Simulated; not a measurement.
# Sn on Zr(0001), ontop start, 2x2 cell: photoemission fingerprints, part 2 of 4

Aim: how the adsorbate changes the work function, the valence spectrum and the core levels in Sn on Zr(0001), ontop start, 2x2 cell. Spin–orbit coupling is left out of the bands throughout.

DFT, PBE, plane-wave PAW, default files, scalar-relativistic.

So far, work function, upper face (eV): step 2 (the clean face) 4.16.

**3. Relaxation**

System of this step: Zr16Sn. The cell holds 17 atoms: 1 Sn and 16 Zr. Its edges and angles: a = 6.460 Å, b = 6.460 Å, c = 25.305 Å, α = 90.0°, β = 90.0°, γ = 60.0°. It derives from Zr. How the cell was made: adsorbate; added: Sn; site: ontop; coverage 0.25 monolayer; cell: 2x2; on one face. Regions: ad, 1 atom (1 Sn); L1, 4 atoms (4 Zr); L2, 4 atoms (4 Zr); L3, 4 atoms (4 Zr); rest, 4 atoms (4 Zr). Vacuum lies along c.

Levels and vacuum steps follow bond lengths, so the atoms are relaxed first. 8 atoms are held to stand for the bulk. A dipole correction cancels the field between unlike faces.

File input.yaml:

```yaml
crystal:
  lattice:
    - [6.46, 0.0, 0.0]
    - [3.23, 5.5945241084, 0.0]
    - [0.0, 0.0, 25.305]
  atoms:
    - { symbol: Sn, position: [0.001475798, 0.0, 0.703615886] }
    - { symbol: Zr, position: [0.0, 0.0, 0.602845287] }
    - { symbol: Zr, position: [0.5, 0.0, 0.602845287] }
    - { symbol: Zr, position: [0.0, 0.5, 0.602845287] }
    - { symbol: Zr, position: [0.5, 0.5, 0.602845287] }
    - { symbol: Zr, position: [0.833333333, 0.333333333, 0.500691563] }
    - { symbol: Zr, position: [0.333333333, 0.333333333, 0.500691563] }
    - { symbol: Zr, position: [0.833333333, 0.833333333, 0.500691563] }
    - { symbol: Zr, position: [0.333333333, 0.833333333, 0.500691563] }
    - { symbol: Zr, position: [0.0, 0.0, 0.398537838] }
    - { symbol: Zr, position: [0.5, 0.0, 0.398537838] }
    - { symbol: Zr, position: [0.0, 0.5, 0.398537838] }
    - { symbol: Zr, position: [0.5, 0.5, 0.398537838] }
    - { symbol: Zr, position: [0.833333333, 0.333333333, 0.296384114] }
    - { symbol: Zr, position: [0.333333333, 0.333333333, 0.296384114] }
    - { symbol: Zr, position: [0.833333333, 0.833333333, 0.296384114] }
    - { symbol: Zr, position: [0.333333333, 0.833333333, 0.296384114] }
kpoints:
  mp_grid: { grid: [6, 6, 1] }
scf:
  occupations: { method: fermi_dirac, width: 0.05 }
  n_extra_bands: 14
hamiltonian:
  xc: pbe
  pseudopotentials: { kind: paw }
output:
  forces: true
  write_potential: true
  volumetric_format: []
efield:
  axis: 3
  dipole_correction: true
relax:
  f_tol: 0.03
  max_steps: 45
  constraints: [{ sites: [9, 10, 11, 12, 13, 14, 15, 16] }]
```

Launch:

```
dft run input.yaml --threads 8 --pin off --max-ram 20480MiB --backend cpu --events-out ev --progress --plain --runs-dir out
```

Numbers of over 12 decimals in the logs are rounded to 6 here.

The program printed:

```text
[...]
Crystal: 17 atoms, lattice volume = 914.539 Å³
Basis set: ecut = 420 eV, 17941 PW (Γ), exchange–correlation on 90×90×360 points (8 copies of the dense FFT grid, shifted against one another)
Bands: 117, of which v1, the nominal top of the filled ones, is band 103 counted from 1 (102 counted from 0)
Symmetry: 1 space group operations
[...]
k-points: 20 of 36 (time reversal used)
[...]
SCF iter   1: F=—  HF=-72958.168885 eV  |F-HF|=—  |Δ(HF+E_count)|=         —  Δρ=5.01e-3  dr2=3.13e0  ethr=1.77e-3  p=-0.067 e·Å  D=-1.33e-2 V/Å  ΔV_dip=0.34 eV  dr2_dipole=5.03e-2  V_vac-E_F(+/−)=4.48/4.14 eV  ⟨swp⟩=8.9  Hψ=11005  notcnv=0
[...]
SCF iter   6: F=-72958.102321 eV  HF=-72958.102323 eV  |F-HF|=1.89e-6  |Δ(HF+E_count)|=   2.87e-7  Δρ=1.56e-5  dr2=5.30e-6  ethr=1.09e-8  p=-0.038 e·Å  D=-7.57e-3 V/Å  ΔV_dip=0.19 eV  dr2_dipole=1.25e-8  V_vac-E_F(+/−)=4.37/4.18 eV  ⟨swp⟩=14.7  Hψ=26555  notcnv=0
[...]
SCF 1 converged in 6 iterations: F = -72958.102321 eV  dr2 = 5.30e-6
[...]
relax step   1: F+E_penalty+E_count = -72958.10232125 eV  Δ(F+E_penalty+E_count) = +0.000e0 eV  max|allowed force component| = 3.705e0 eV/Å  Δτ_max = 0.0000 Å  (6 SCF iters, dr2 threshold 2.25e-5 eV, accepted)
[...]
SCF iter   5: F=-72958.565195 eV  HF=-72958.565265 eV  |F-HF|=6.96e-5  |Δ(HF+E_count)|=   4.45e-5  Δρ=5.47e-5  dr2=7.71e-5  ethr=4.85e-8  p=-0.026 e·Å  D=-5.08e-3 V/Å  ΔV_dip=0.13 eV  dr2_dipole=1.74e-5  V_vac-E_F(+/−)=4.33/4.20 eV  ⟨swp⟩=14.4  Hψ=25454  notcnv=0
[...]
SCF 2 converged in 5 iterations: F = -72958.565195 eV  dr2 = 7.71e-5
relax step   2: F+E_penalty+E_count = -72958.56519506 eV  Δ(F+E_penalty+E_count) = -4.629e-1 eV  max|allowed force component| = 5.603e-1 eV/Å  Δτ_max = 0.1945 Å  (5 SCF iters, dr2 threshold 1.00e-4 eV, accepted)
[...]
SCF iter   1: F=—  HF=-72958.751587 eV  |F-HF|=—  |Δ(HF+E_count)|=         —  Δρ=3.53e-3  dr2=9.28e-1  ethr=3.78e-4  p=-0.026 e·Å  D=-5.08e-3 V/Å  ΔV_dip=0.13 eV  dr2_dipole=1.94e-1  V_vac-E_F(+/−)=4.33/4.20 eV  ⟨swp⟩=3.4  Hψ=7542  notcnv=0
[...]
eigensolver tolerance schedule calibrated: the retry pair's looser diagonalisation under-reported the residual by θ = 0.16 (0.18/decade); ethr = c·dr2/N_el runs at the constant in force after the calibration composes with the one it found (an armed cap, an earlier calibration), c = 3.2e-2
[...]
SCF iter   2: F=—  HF=-72958.709268 eV  |F-HF|=—  |Δ(HF+E_count)|=   4.23e-2  Δρ=1.63e-3  dr2=5.25e-2  ethr=1.44e-4  p=-0.020 e·Å  D=-4.04e-3 V/Å  ΔV_dip=0.10 eV  dr2_dipole=2.51e-3  V_vac-E_F(+/−)=4.30/4.20 eV  ⟨swp⟩=3.7  Hψ=3550  notcnv=0
[...]
SCF iter   6: F=-72958.702254 eV  HF=-72958.702257 eV  |F-HF|=3.14e-6  |Δ(HF+E_count)|=   1.09e-5  Δρ=1.74e-5  dr2=7.49e-6  ethr=3.05e-9  p=-0.020 e·Å  D=-3.87e-3 V/Å  ΔV_dip=0.10 eV  dr2_dipole=9.73e-7  V_vac-E_F(+/−)=4.30/4.20 eV  ⟨swp⟩=12.3  Hψ=24339  notcnv=0
[...]
SCF 3 converged in 6 iterations: F = -72958.702254 eV  dr2 = 7.49e-6
relax step   3: F+E_penalty+E_count = -72958.70225373 eV  Δ(F+E_penalty+E_count) = -1.371e-1 eV  max|allowed force component| = 3.000e-1 eV/Å  Δτ_max = 0.1412 Å  (6 SCF iters, dr2 threshold 1.96e-5 eV, accepted)
[... from here on, the SCF cycles and remarks between the steps are left out ...]
relax step   4: F+E_penalty+E_count = -72958.74161780 eV  Δ(F+E_penalty+E_count) = -3.936e-2 eV  max|allowed force component| = 1.284e-1 eV/Å  Δτ_max = 0.1142 Å  (7 SCF iters, dr2 threshold 5.62e-6 eV, accepted)
relax step   5: F+E_penalty+E_count = -72958.74856171 eV  Δ(F+E_penalty+E_count) = -6.944e-3 eV  max|allowed force component| = 5.221e-2 eV/Å  Δτ_max = 0.0174 Å  (6 SCF iters, dr2 threshold 3.02e-6 eV, accepted)
relax step   6: F+E_penalty+E_count = -72958.75002721 eV  Δ(F+E_penalty+E_count) = -1.465e-3 eV  max|allowed force component| = 2.623e-2 eV/Å  Δτ_max = 0.0421 Å  (7 SCF iters, accepted)
relax step   7: F+E_penalty+E_count = -72958.75499297 eV  Δ(F+E_penalty+E_count) = -4.966e-3 eV  max|allowed force component| = 8.122e-2 eV/Å  Δτ_max = 0.1330 Å  (7 SCF iters, accepted)
relax step   8: F+E_penalty+E_count = -72958.77354703 eV  Δ(F+E_penalty+E_count) = -1.855e-2 eV  max|allowed force component| = 1.319e-1 eV/Å  Δτ_max = 0.1951 Å  (6 SCF iters, dr2 threshold 1.66e-6 eV, accepted)
relax step   9: F+E_penalty+E_count = -72958.81182835 eV  Δ(F+E_penalty+E_count) = -3.828e-2 eV  max|allowed force component| = 1.599e-1 eV/Å  Δτ_max = 0.1950 Å  (5 SCF iters, dr2 threshold 1.74e-5 eV, accepted)
relax step  10: F+E_penalty+E_count = -72958.86835702 eV  Δ(F+E_penalty+E_count) = -5.653e-2 eV  max|allowed force component| = 1.708e-1 eV/Å  Δτ_max = 0.1950 Å  (5 SCF iters, dr2 threshold 2.56e-5 eV, accepted)
relax step  11: F+E_penalty+E_count = -72958.92355365 eV  Δ(F+E_penalty+E_count) = -5.520e-2 eV  max|allowed force component| = 1.878e-1 eV/Å  Δτ_max = 0.1953 Å  (6 SCF iters, dr2 threshold 2.92e-5 eV, accepted)
relax step  12: F+E_penalty+E_count = -72958.97265466 eV  Δ(F+E_penalty+E_count) = -4.910e-2 eV  max|allowed force component| = 3.179e-1 eV/Å  Δτ_max = 0.1961 Å  (6 SCF iters, dr2 threshold 3.53e-5 eV, accepted)
relax step  13: F+E_penalty+E_count = -72959.02991652 eV  Δ(F+E_penalty+E_count) = -5.726e-2 eV  max|allowed force component| = 1.254e-1 eV/Å  Δτ_max = 0.1953 Å  (5 SCF iters, dr2 threshold 1.00e-4 eV, accepted)
relax step  14: F+E_penalty+E_count = -72959.07463689 eV  Δ(F+E_penalty+E_count) = -4.472e-2 eV  max|allowed force component| = 8.990e-2 eV/Å  Δτ_max = 0.2000 Å  (6 SCF iters, dr2 threshold 2.44e-6 eV, accepted)
relax step  15: F+E_penalty+E_count = -72959.10340554 eV  Δ(F+E_penalty+E_count) = -2.877e-2 eV  max|allowed force component| = 4.393e-2 eV/Å  Δτ_max = 0.2000 Å  (7 SCF iters, dr2 threshold 1.26e-6 eV, accepted)
relax step  16: F+E_penalty+E_count = -72959.11390018 eV  Δ(F+E_penalty+E_count) = -1.049e-2 eV  max|allowed force component| = 2.132e-2 eV/Å  Δτ_max = 0.1796 Å  (8 SCF iters, accepted)
relax step  17: F+E_penalty+E_count = -72959.11373486 eV  Δ(F+E_penalty+E_count) = +1.653e-4 eV  max|allowed force component| = 5.790e-2 eV/Å  Δτ_max = 0.0421 Å  (7 SCF iters, rejected (line search))
SCF iter   1: F=—  HF=-72959.115669 eV  |F-HF|=—  |Δ(HF+E_count)|=         —  Δρ=5.19e-4  dr2=4.35e-3  ethr=2.84e-5  p=-0.077 e·Å  D=-1.51e-2 V/Å  ΔV_dip=0.38 eV  dr2_dipole=2.22e-6  V_vac-E_F(+/−)=4.58/4.19 eV  ⟨swp⟩=2.6  Hψ=3952  notcnv=0
[...]
SCF iter   7: F=-72959.114575 eV  HF=-72959.114575 eV  |F-HF|=6.43e-9  |Δ(HF+E_count)|=   6.20e-8  Δρ=8.79e-7  dr2=1.22e-8  ethr=4.85e-11  p=-0.077 e·Å  D=-1.52e-2 V/Å  ΔV_dip=0.38 eV  dr2_dipole=8.30e-10  V_vac-E_F(+/−)=4.58/4.19 eV  ⟨swp⟩=10.3  Hψ=16717  notcnv=0
[...]
SCF 18 converged in 7 iterations: F = -72959.114575 eV  dr2 = 1.22e-8
relax step  18: F+E_penalty+E_count = -72959.11457528 eV  Δ(F+E_penalty+E_count) = -6.751e-4 eV  max|allowed force component| = 1.852e-2 eV/Å  Δτ_max = 0.0201 Å  (7 SCF iters, accepted)
NSCF: frozen V_eff on 20 k-points
[...]
SCF converged after 7 iterations
Free energy (F): -72959.114575 eV
[...]
Internal energy: -72958.934021 eV  (E = F + TS)
E sigma→0 (E₀):  -72959.024298 eV
Entropy (-TS):   -0.180554 eV (-10.621 meV/atom)
Fermi energy:    3.631724 eV
Dipole field:    D = -0.015197 V/Å  (p = -0.076809 e·Å, saw-weighted, corrected)
Work function:   Φ+ = 4.5769 eV   Φ− = 4.1922 eV
[...]
--- Forces (eV/Å), atoms counted from 1 ---
  atom   1  Sn    -0.00070098     0.00597043     0.00788772
  atom   2  Zr     0.00057309    -0.00278185     0.00848555
  atom   3  Zr     0.00269879     0.00179006    -0.00141247
  atom   4  Zr     0.00205178    -0.00111466    -0.00214814
  atom   5  Zr     0.00314006    -0.01128981    -0.01851978
  atom   6  Zr     0.00073007    -0.00293481     0.00048044
  atom   7  Zr     0.00260851    -0.00189224     0.00887035
  atom   8  Zr     0.00911803    -0.00096195    -0.00384039
  atom   9  Zr    -0.00149733    -0.00047816    -0.00137449
  atom  10  Zr    -0.09824871     0.05671970    -0.60229965
  atom  11  Zr     0.09250062     0.06003716    -0.60131995
  atom  12  Zr    -0.00236946     0.00165565    -0.17628511
  atom  13  Zr    -0.00362674    -0.10969473    -0.59942451
  atom  14  Zr    -0.00772381    -0.00253752     0.50026799
  atom  15  Zr     0.00365894    -0.00201577     0.49921111
  atom  16  Zr    -0.00144589     0.00840655     0.50031075
  atom  17  Zr    -0.00145230     0.00110706     0.48111779
  max |Σ_I F_I| component: 1.49e-5 eV/Å
--- Band table (eV; the first three rows and the last of 20) ---
  k-point 0: bands = [... 99 lower, 3.9683, 3.9726, 3.9770, 4.1487, 4.2063, 4.4086, 4.4130, 4.4769, ... 10 higher]
  k-point 1: bands = [... 99 lower, 3.8158, 3.8905, 3.9133, 3.9469, 4.0206, 4.1266, 4.2109, 4.2786, ... 10 higher]
  k-point 2: bands = [... 99 lower, 3.4378, 3.5396, 3.6035, 3.6088, 3.7145, 3.8052, 3.8392, 3.9632, ... 10 higher]
  k-point 19: bands = [... 99 lower, 3.1760, 3.2718, 3.3225, 3.3991, 3.5024, 3.5453, 3.6516, 3.7409, ... 10 higher]
--- Relaxed structure (18 steps of the walk, 17 accepted, 0 SCFs on fresh bases) ---
  F+E_penalty+E_count = -72959.11457528 eV   max|allowed force component| = 1.852e-2 eV/Å
  atoms:
    - { symbol: Sn, position: [0.330033, -0.164895, 0.693136] }
    - { symbol: Zr, position: [0.00903964, -0.00421765, 0.599638] }
    - { symbol: Zr, position: [0.491707, -0.00425004, 0.599813] }
    - { symbol: Zr, position: [-0.00263894, 0.501653, 0.608442] }
    - { symbol: Zr, position: [0.491610, 0.513160, 0.599897] }
    - { symbol: Zr, position: [0.834374, 0.338272, 0.504602] }
    - { symbol: Zr, position: [0.323972, 0.338269, 0.504614] }
    - { symbol: Zr, position: [0.834241, 0.827770, 0.504596] }
    - { symbol: Zr, position: [0.331459, 0.834435, 0.498746] }
    - { symbol: Zr, position: [0.0, 0.0, 0.398538] }
    - { symbol: Zr, position: [0.500000, 0.0, 0.398538] }
    - { symbol: Zr, position: [-2.7755575615628914e-17, 0.5, 0.398538] }
    - { symbol: Zr, position: [0.500000, 0.5, 0.398538] }
    - { symbol: Zr, position: [0.833333, 0.333333333, 0.296384] }
    - { symbol: Zr, position: [0.333333, 0.333333333, 0.296384] }
    - { symbol: Zr, position: [0.833333, 0.833333333, 0.296384] }
    - { symbol: Zr, position: [0.333333, 0.833333333, 0.296384] }
```

Wall time 10 min (8 threads of Arm Neoverse V1, shared host); peak memory 4.5 GiB; 82 min of CPU time.

Step by step:

| step | energy less that of the first step (eV) | largest force component (eV/Å) |
| --- | --- | --- |
| 1 | 0.0000 | 3.7047 |
| 2 | -0.4629 | 0.5603 |
| 3 | -0.5999 | 0.3000 |
| 4 | -0.6393 | 0.1284 |
| 5 | -0.6462 | 0.0522 |
| 6 | -0.6477 | 0.0262 |
| 7 | -0.6527 | 0.0812 |
| 8 | -0.6712 | 0.1319 |
| 9 | -0.7095 | 0.1599 |
| 10 | -0.7660 | 0.1708 |
| 11 | -0.8212 | 0.1878 |
| 12 | -0.8703 | 0.3179 |
| 13 | -0.9276 | 0.1254 |
| 14 | -0.9723 | 0.0899 |
| 15 | -1.0011 | 0.0439 |
| 16 | -1.0116 | 0.0213 |
| 17 | -1.0114 | 0.0579 |
| 18 | -1.0123 | 0.0185 |

Relaxation step 17 was tried and not accepted.

The atoms that moved most (Å):

| atom | dx | dy | dz | length |
| --- | --- | --- | --- | --- |
| Sn1 | 1.590 | -0.923 | -0.265 | 1.857 |
| Zr4 | -0.012 | 0.009 | 0.142 | 0.142 |
| Zr7 | -0.045 | 0.028 | 0.099 | 0.112 |
| Zr5 | -0.012 | 0.074 | -0.075 | 0.105 |
| Zr6 | 0.023 | 0.028 | 0.099 | 0.105 |
| Zr3 | -0.067 | -0.024 | -0.077 | 0.105 |
| Zr8 | -0.012 | -0.031 | 0.099 | 0.104 |
| Zr2 | 0.045 | -0.024 | -0.081 | 0.096 |

Final coordinates:

```cif
data_structure
_symmetry_space_group_name_H-M 'P 1'
_symmetry_Int_Tables_number 1
_cell_length_a 6.4600
_cell_length_b 6.4600
_cell_length_c 25.3050
_cell_angle_alpha 90.000
_cell_angle_beta 90.000
_cell_angle_gamma 60.000
_cell_volume 914.54
loop_
_atom_site_label
_atom_site_type_symbol
_atom_site_fract_x
_atom_site_fract_y
_atom_site_fract_z
_atom_site_occupancy
Sn1 Sn 0.33003 0.83511 0.69314 1
Zr2 Zr 0.00904 0.99578 0.59964 1
Zr3 Zr 0.49171 0.99575 0.59981 1
Zr4 Zr 0.99736 0.50165 0.60844 1
Zr5 Zr 0.49161 0.51316 0.59990 1
Zr6 Zr 0.83437 0.33827 0.50460 1
Zr7 Zr 0.32397 0.33827 0.50461 1
Zr8 Zr 0.83424 0.82777 0.50460 1
Zr9 Zr 0.33146 0.83443 0.49875 1
Zr10 Zr 0.00000 0.00000 0.39854 1
Zr11 Zr 0.50000 0.00000 0.39854 1
Zr12 Zr 0.00000 0.50000 0.39854 1
Zr13 Zr 0.50000 0.50000 0.39854 1
Zr14 Zr 0.83333 0.33333 0.29638 1
Zr15 Zr 0.33333 0.33333 0.29638 1
Zr16 Zr 0.83333 0.83333 0.29638 1
Zr17 Zr 0.33333 0.83333 0.29638 1
```

This step gave:

```
free energy               : -72959.1146 eV
energy at zero smearing   : -72959.0243 eV
smearing term TS          : 0.1806 eV
Fermi energy              : 3.632 eV
symmetry operations       : 1
work function, upper face : 4.577 eV
work function, lower face : 4.192 eV
```

The relaxation ends 60 meV an atom lower, with a largest force component of 0.019 eV/Å on the free atoms. Between step 2 and this run (17 atoms) the value for the work function, upper face moves from 4.16 eV to 4.58 eV (+10 %).

**4. Layer-resolved bands, DOS and potential**

The main run: bands along the zone's path, each state's share in the top and middle regions, the DOS and the planar potential. The cell holds 4 small cells, so the bands are unfolded.

File input.yaml:

```yaml
crystal:
  lattice:
    - [6.46, 0.0, 0.0]
    - [3.23, 5.5945241084, 0.0]
    - [0.0, 0.0, 25.305]
  atoms:
    - { symbol: Sn, position: [0.3300328715, -0.1648945932, 0.6931355644] }
    - { symbol: Zr, position: [0.0090396434, -0.0042176514, 0.5996376517] }
    - { symbol: Zr, position: [0.4917065458, -0.004250038, 0.5998125966] }
    - { symbol: Zr, position: [-0.0026389413, 0.5016527623, 0.6084423502] }
    - { symbol: Zr, position: [0.4916102371, 0.5131595436, 0.59989732] }
    - { symbol: Zr, position: [0.8343735509, 0.3382722407, 0.5046022977] }
    - { symbol: Zr, position: [0.3239716074, 0.3382688482, 0.504614342] }
    - { symbol: Zr, position: [0.8342406019, 0.8277703031, 0.5045958288] }
    - { symbol: Zr, position: [0.331458841, 0.8344346429, 0.4987457889] }
    - { symbol: Zr, position: [0.0, 0.0, 0.398537838] }
    - { symbol: Zr, position: [0.5, 0.0, 0.398537838] }
    - { symbol: Zr, position: [0.0, 0.5, 0.398537838] }
    - { symbol: Zr, position: [0.5, 0.5, 0.398537838] }
    - { symbol: Zr, position: [0.833333333, 0.333333333, 0.296384114] }
    - { symbol: Zr, position: [0.333333333, 0.333333333, 0.296384114] }
    - { symbol: Zr, position: [0.833333333, 0.833333333, 0.296384114] }
    - { symbol: Zr, position: [0.333333333, 0.833333333, 0.296384114] }
kpoints:
  mp_grid: { grid: [6, 6, 1] }
scf:
  occupations: { method: fermi_dirac, width: 0.05 }
  n_extra_bands: 25
hamiltonian:
  xc: pbe
  pseudopotentials: { kind: paw }
output:
  forces: true
  write_potential: true
  volumetric_format: []
  dos:
    projected:
      site_lists:
        adsorbate: [0]
        layer_1: [1, 2, 3, 4]
        layer_2: [5, 6, 7, 8]
        layer_3: [9, 10, 11, 12]
        other_layers: [13, 14, 15, 16]
    de: 0.05
    e_range: [-30, 12]
    method: { smearing: { sigma: 0.15, scheme: gaussian } }
  eigenstates:
    kpoints:
      - [0.33333333, -0.33333333, 0.0]
      - [0.25, -0.375, 0.0]
      - [0.16666667, -0.41666667, 0.0]
      - [0.08333333, -0.45833333, 0.0]
      - [0.0, 0.5, 0.0]
      - [-0.08333333, 0.45833333, 0.0]
      # [... 29 more points ...]
      - [0.25, 0.5, 0.0]
      - [0.29166667, -0.41666667, 0.0]
    e_range: [-8.0, 4.0]
    unfold:
      supercell_matrix: [[2, 0, 0], [0, 2, 0], [0, 0, 1]]
      layers:
        axis: 3
        edges: [0.138313, 0.423589, 0.423689, 0.574686, 0.574786, 0.851205]
efield:
  axis: 3
  dipole_correction: true
```

The program printed:

```text
[...]
Crystal: 17 atoms, lattice volume = 914.539 Å³
Basis set: ecut = 420 eV, 17941 PW (Γ), exchange–correlation on 90×90×360 points (8 copies of the dense FFT grid, shifted against one another)
Bands: 128, of which v1, the nominal top of the filled ones, is band 103 counted from 1 (102 counted from 0)
Symmetry: 1 space group operations
[...]
k-points: 20 of 36 (time reversal used)
[...]
SCF iter   1: F=—  HF=-72959.190889 eV  |F-HF|=—  |Δ(HF+E_count)|=         —  Δρ=5.20e-3  dr2=2.77e0  ethr=1.77e-3  p=-0.108 e·Å  D=-2.14e-2 V/Å  ΔV_dip=0.54 eV  dr2_dipole=9.93e-2  V_vac-E_F(+/−)=4.67/4.14 eV  ⟨swp⟩=8.8  Hψ=11614  notcnv=0
[...]
SCF iter   8: F=-72959.114576 eV  HF=-72959.114576 eV  |F-HF|=1.68e-8  |Δ(HF+E_count)|=   2.34e-7  Δρ=1.62e-6  dr2=7.85e-8  ethr=4.85e-11  p=-0.077 e·Å  D=-1.52e-2 V/Å  ΔV_dip=0.38 eV  dr2_dipole=7.98e-11  V_vac-E_F(+/−)=4.58/4.19 eV  ⟨swp⟩=12.0  Hψ=21093  notcnv=0
[...]
SCF 1 converged in 8 iterations: F = -72959.114576 eV  dr2 = 7.85e-8
[...]
efield: sawtooth ramp at fractional position 0.9448 (kept from the solve that this one continues, or follows in the run), width 0.1000; the density the first Hamiltonian is built on has a dipole p = -0.077 e·Å; the dipole correction subtracts the counter field D = -1.52e-2 V/Å, which shifts the + side's vacuum level by +0.38 eV against the − side's; the planar-averaged density in the ramp window peaks in size at 1.3e-5 e/Å³
[...]
SCF converged after 8 iterations
Free energy (F): -72959.114576 eV
[...]
Internal energy: -72958.934023 eV  (E = F + TS)
E sigma→0 (E₀):  -72959.024299 eV
Entropy (-TS):   -0.180553 eV (-10.621 meV/atom)
Fermi energy:    3.633833 eV
Dipole field:    D = -0.015199 V/Å  (p = -0.076815 e·Å, saw-weighted, corrected)
Work function:   Φ+ = 4.5769 eV   Φ− = 4.1921 eV
[...]
--- Forces (eV/Å), atoms counted from 1 ---
  atom   1  Sn    -0.00070956     0.00597836     0.00793236
  atom   2  Zr     0.00047794    -0.00273162     0.00845948
  atom   3  Zr     0.00278353     0.00186465    -0.00141397
  atom   4  Zr     0.00206370    -0.00111912    -0.00218309
  atom   5  Zr     0.00311381    -0.01139803    -0.01853299
  atom   6  Zr     0.00074451    -0.00294324     0.00050399
  atom   7  Zr     0.00259873    -0.00186084     0.00888692
  atom   8  Zr     0.00915512    -0.00098439    -0.00381391
  atom   9  Zr    -0.00153021    -0.00048435    -0.00143962
  atom  10  Zr    -0.09820589     0.05669149    -0.60227521
  atom  11  Zr     0.09245891     0.06000739    -0.60130790
  atom  12  Zr    -0.00237101     0.00165949    -0.17628747
  atom  13  Zr    -0.00362481    -0.10964182    -0.59940123
  atom  14  Zr    -0.00766138    -0.00251754     0.50028245
  atom  15  Zr     0.00359782    -0.00197491     0.49922216
  atom  16  Zr    -0.00142716     0.00833964     0.50032983
  atom  17  Zr    -0.00147008     0.00111160     0.48114034
  max |Σ_I F_I| component: 1.02e-4 eV/Å
--- Band table (eV; the first three rows and the last of 20) ---
  k-point 0: bands = [... 99 lower, 3.9704, 3.9747, 3.9791, 4.1508, 4.2084, 4.4107, 4.4151, 4.4790, ... 21 higher]
  k-point 1: bands = [... 99 lower, 3.8179, 3.8926, 3.9154, 3.9490, 4.0227, 4.1287, 4.2130, 4.2807, ... 21 higher]
  k-point 2: bands = [... 99 lower, 3.4399, 3.5417, 3.6056, 3.6109, 3.7166, 3.8073, 3.8413, 3.9653, ... 21 higher]
  k-point 19: bands = [... 99 lower, 3.1781, 3.2739, 3.3246, 3.4012, 3.5045, 3.5474, 3.6537, 3.7430, ... 21 higher]
```

It took 3 min on 8 threads; peak memory 7.1 GiB.

Reading the cycles: dr2 is the Hartree energy of the density residual (eV), the measure of convergence; HF is the Harris–Foulkes estimate of the energy, which meets the free energy F at convergence.

This step gave:

- Fermi energy: 3.634 eV
- share of occupied states in no projected shell: 0.0067 of the occupied states in the window
- DOS at the Fermi level: 22.53 states/eV/cell

(Part 2 of 4 ends here.)

[Logs are printed without paths, hosts, clocks, repeated set-up lines and the standing remarks that a program may print on its own settings, such as how far it seeks lower states.]

[Hosts, paths, dates, database ids (printed as entryN), source tags and the programs' standing remarks are cut or masked in the printed files.]

[Maps of the electrostatic potential energy from the program leave out the sawtooth potential of an applied field or a dipole correction, so their vacuum need not be flat; work functions include it.]
